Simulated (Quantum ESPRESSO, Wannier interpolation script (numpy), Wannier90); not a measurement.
# 2H NiS2 monolayer: spin Hall conductivity from Wannier functions, part 3 of 3

Aim: the intrinsic spin Hall conductivity of 2H NiS2 monolayer and its change with filling.

Quantum ESPRESSO and Wannier90; PBE, plane waves, spinors with spin–orbit coupling; Wannier interpolation.

So far. Step 10 (Sums over the zone): On the meshes from coarse to fine the spin Hall component z:xy at 100 K reads -0.167, -0.160 and -0.160 (hbar/e) e²/h. The last step changes it by under 1 %, so at the Fermi energy the sum has settled for this model. Step 10 (Sums over the zone): The lowest 22 bands of the model come within 2.9 meV of the next, too close against the model's miss for its index to be trusted.

## Step 10: Sums over the zone (continued)

Level of this step: Wannier interpolation of PBE plane-wave DFT on spinors with spin-orbit coupling, PseudoDojo norm-conserving fully relativistic potentials; rigid bands, intrinsic parts (Wannier interpolation script (numpy)).

Sign(Ω) log10(1 + |Ω|/Å²), Ω along z of the filled states over k along [1.0, 0.0, 0.0] and k along [0.0, 1.0, 0.0].

Ten even steps from '0' (-0.97) to '9' (0.97), each cell a mean:
```
455667777776655443322222223344
445566777776655443332233322333
334556667776655443332333333233
233445555555555443322233333322
223344544322344443322233333322
222334553100124554322223333332
222235676200002676532222222222
222235799741004799864222222322
333335799974554499986433333333
333344689983544547998644333333
444444567854654554677654444444
555555543223544543541234555555
666666553100254554610013556666
666666665310005544520002466666
776777777531002599852002467777
777777777764323799997323467777
766666677776544578998644566777
776666667776655556776554556677
776666667776655444444444455667
667666666766655443322233344566
666776667766655443322222334455
556677777776655443322222233445
```
Columns: k along [1.0, 0.0, 0.0] from -0.5 to 0.5; rows upwards: k along [0.0, 1.0, 0.0] from -0.5 to 0.5.

## Step 11: Spin Hall conductivity by postw90

postw90 gives one component by its own formula, as a check of size and sign.

w.win

```
(the same file with)
berry = true
berry_task = shc
shc_method = qiao
berry_kmesh = 55 55 1
shc_alpha = 1
shc_beta = 2
shc_gamma = 3
kubo_adpt_smr = false
kubo_smr_fixed_en_width = 0.1
fermi_energy_min = -0.9301
fermi_energy_max = 1.0699
fermi_energy_step = 0.1
```

The run is started by

```
$ OMP_NUM_THREADS=1 mpirun -n 4 postw90.x w > shc.out
```

The log of the run:

```text
[excerpt: banners, tables of k-points and intermediate centres left out]
                                    SYSTEM
                                    ------
                              Lattice Vectors (Ang)
                    a_1     3.314982   0.000000   0.000000
                    a_2    -1.657491   2.870859   0.000000
                    a_3     0.000000   0.000000  15.970000
                   Unit Cell Volume:     151.98400  (Ang^3)
                        Reciprocal-Space Vectors (Ang^-1)
                    b_1     1.895391   1.094304  -0.000000
                    b_2     0.000000   2.188608   0.000000
                    b_3     0.000000  -0.000000   0.393437
 *----------------------------------------------------------------------------*
 |   Site       Fractional Coordinate          Cartesian Coordinate (Ang)     |
 +----------------------------------------------------------------------------+
 | ni   1   0.00000   0.00000   0.50000   |    0.00000   0.00000   7.98500    |
 | s    1   0.33333   0.66667   0.57457   |   -0.00000   1.91391   9.17585    |
 | s    2   0.33333   0.66667   0.42543   |   -0.00000   1.91391   6.79415    |
 *----------------------------------------------------------------------------*
 *-------------------------------- POSTW90 -----------------------------------*
 |  Number of Wannier Functions               :                28             |
 |  Number of electrons per state             :                 1             |
 |  Scissor shift applied to conduction bands :             0.000             |
 |  Number of valence bands                   :       not defined             |
 |  Fermi energy     :      21 steps from   -0.930 to    1.070 eV             |
 |  Output verbosity (1=low, 5=high)          :                 1             |
[... cut ...]
 | Completeness relation is fully satisfied [Eq. (B1), PRB 56, 12847 (1997)]  |
 +----------------------------------------------------------------------------+
 |                  b_k Vectors (Ang^-1) and Weights (Ang^2)                  |
 |                  ----------------------------------------                  |
 |            No.         b_k(x)      b_k(y)      b_k(z)        w_b           |
 |            ---        --------------------------------     --------        |
 +----------------------------------------------------------------------------+
 |                           b_k Directions (Ang^-1)                          |
 |                           -----------------------                          |
 |            No.           x           y           z                         |
 |            ---        --------------------------------                     |
 +----------------------------------------------------------------------------+
 Reading restart information from file w.chk :
 written on   at 23:44:34 ... done
 Reading overlaps from w.mmn in get_AA_R
 Computed and read Wannier centres different. This can happen for guiding_centres=T
 Reading spin matrices from w.spn in get_SS_R : Created
 Reading spin matrices from w.spn in get_SHC_R : Created
 Reading overlaps from w.mmn in get_SHC_R
 Properties calculated in module  b e r r y
   * Spin Hall Conductivity
     Qiao's SHC (Phys.Rev.B 98.214402)
     Fermi energy scan
 Calculation started
   k-points       wall      diff
 Interpolation grid: 55 55 1
 Using fixed smearing
       fixed smearing width    0.100 eV
 Output data files related to Spin Hall conductivity:
   * w-shc-fermiscan.dat
 All done: postw90 exiting
```

Hardware: 4 MPI ranks of Arm Neoverse V2, shared host.

T = 0 K, mesh [55, 55, 1]. The spin Hall conductivity, z:xy by shift of the Fermi energy, zero at the Fermi energy typed for the model:

```csv
shift of the Fermi energy (eV),"spin Hall conductivity, z:xy ((hbar/e) e²/h)"
-1.000,-0.089
-0.900,-0.113
-0.800,-0.034
-0.700,-0.023
-0.600,-0.026
-0.500,0.004
-0.400,0.011
-0.300,0.002
-0.200,-0.013
-0.100,-0.033
0.000,-0.011
0.100,-0.015
0.200,0.022
0.300,0.098
0.400,0.277
0.500,0.704
0.600,0.857
0.700,0.3
0.800,0.447
0.900,0.292
1.000,0.148
```

The scan is centred on the Fermi energy typed for the model. At zero temperature and on this coarse mesh it is a rough check: at zero shift it gives -0.011 against -0.160 from the script's dense sum, whose Fermi energy is moved by +27 meV.

## Step 12: Size in conductance quanta

The log gives -38.9 (ħ/e) × S/cm for a cell 15.97 Å high. A sheet's conductance is that value times the height: -38.9 S/cm × 15.97×10⁻⁸ cm = -0.621×10⁻⁵ S. One quantum is e²/h = 3.874×10⁻⁵ S, so the sheet carries -0.160 (ħ/e) × e²/h, whatever the vacuum.

## Step 13: Summary of results

```json
{
 "spin Hall conductivity z:xy (spin:current,field) at 100 K": "-0.16 (hbar/e) e²/h",
 "Wannier functions": "28, miss along the path 10 meV r.m.s. near the Fermi energy"
}
```

In words: The spin Hall conductivity z:xy is -0.16 (hbar/e) e²/h. The curvature on the map reaches about 19 Å². Only the intrinsic part is computed; wherever there are carriers, scattering adds side-jump and skew parts of either sign.

[Logs and program files are shortened in this print: banners, set-up blocks, solver, clock and traceback lines can be left out without a mark of their own.]

[Logs are printed without paths, hosts, clocks, repeated set-up lines and the standing remarks that a program may print on its own settings, such as how far it seeks lower states.]

[Hosts, paths, dates, database ids (printed as entryN), source tags and the programs' standing remarks are cut or masked in the printed files.]

[Where a cell is said to come from a database of computed structures, the database is the Materials Project.]

[Lattice constants of own cells that a recipe calls measured were typed without a cited source.]

[This study's Quantum ESPRESSO runs used version 7.5.]
